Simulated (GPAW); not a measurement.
## honeycomb GeSe monolayer: dipole along the normal against field, fitted and tested on a withheld row

System: honeycomb GeSe monolayer, 1 Se and 1 Ge in the cell. Cell as run: a = 3.667, b = 3.667, c = 19.447 Å, angles 90.0, 90.0, 120.0°, 2 atoms. From the study “Screening of a field by honeycomb GeSe monolayer”.

Method: GPAW, PAW setups; layer in a repeated cell with vacuum, relaxation of atoms and in-plane cell; induced dipole against applied field (GPAW 26.7.0). Settings shared by all rows: cutoff 400 eV. The levels nearest the Fermi level on the mesh lie 2.30 eV apart, so the slab is gapped there: the smearing puts the Fermi level inside the gap, and from either face the ionisation energy is the work function plus 1.1 eV. Both are Kohn-Sham levels on the mesh, and semilocal gaps are too small, so the affinity tends to come out too large and the ionisation energy too small. The relaxation of atoms and cell ran in a fully periodic cell without the dipole layer, so the atoms of this polar layer felt a small spurious field. The layer's cell and atoms come from the relaxation; spin-orbit coupling and temperature are left out.

Results; the value marked ? is withheld:

| field (V/Å) | dipole along the normal (e·Å) |
| --- | --- |
| -0.2 | -0.0208 |
| -0.1 | 0.0049 |
| -0.05 | 0.0178 |
| 0 | 0.0313 |
| 0.05 | ? |
| 0.1 | 0.0562 |
| 0.2 | 0.0818 |
| 0.3 | 0.1074 |

What dipole along the normal should the row at field = 0.05 V/Å hold? Fit a suitable law to the other rows.

**Law.** In a weak field the induced dipole is proportional to the field, so the points should lie on a straight line whose intercept is the permanent dipole. In symbols, p = c0 + c1 F, with dipole along the normal in e·Å.

**Fit.** Least squares on 7 rows: the means are 0.0357143 for F and 0.0398 for the value; the sums about the means are Sxx = 0.183571 and Sxy = 0.04703. So c1 = Sxy/Sxx = 0.256195 and c0 = 0.0398 − c1 × 0.0357143 = 0.03065.

| field (V/Å) | computed | fit | computed − fit |
| --- | --- | --- | --- |
| -0.2 | -0.0208 | -0.02059 | -0.00021 |
| -0.1 | 0.0049 | 0.00503 | -0.00013 |
| -0.05 | 0.0178 | 0.01784 | -0.00004 |
| 0 | 0.0313 | 0.03065 | 0.00065 |
| 0.1 | 0.0562 | 0.05627 | -0.00007 |
| 0.2 | 0.0818 | 0.08189 | -0.00009 |
| 0.3 | 0.1074 | 0.10751 | -0.00011 |

The slope, 0.256 e Å²/V, is the response of the cell; times 14.40 eV Å it is a polarisability volume α of 3.69 Å³. Over the cell's area of 11.65 Å², 4πα/A = 3.98 Å, which in a slab model is d (1 − 1/ε).

**Prediction.** At field = 0.05 V/Å the law predicts 0.04346 e·Å. The computed value is 0.0434 e·Å, within one unit of its last digit of the prediction. The row lies between fitted rows, so this is an interpolation. The miss is of the size of the rounding of the printed values.

Measured cost of this study's runs, whether or not they are used above (GPAW, whole script, PBE, GeSe, 2 atoms, k-mesh 9×9, cutoff 400 eV): 8 runs, 8.3 to 34 s each, on 1 thread of Arm Neoverse V2, shared host.

[Hosts, paths, dates, database ids (printed as entryN), source tags and the programs' standing remarks are cut or masked in the printed files.]
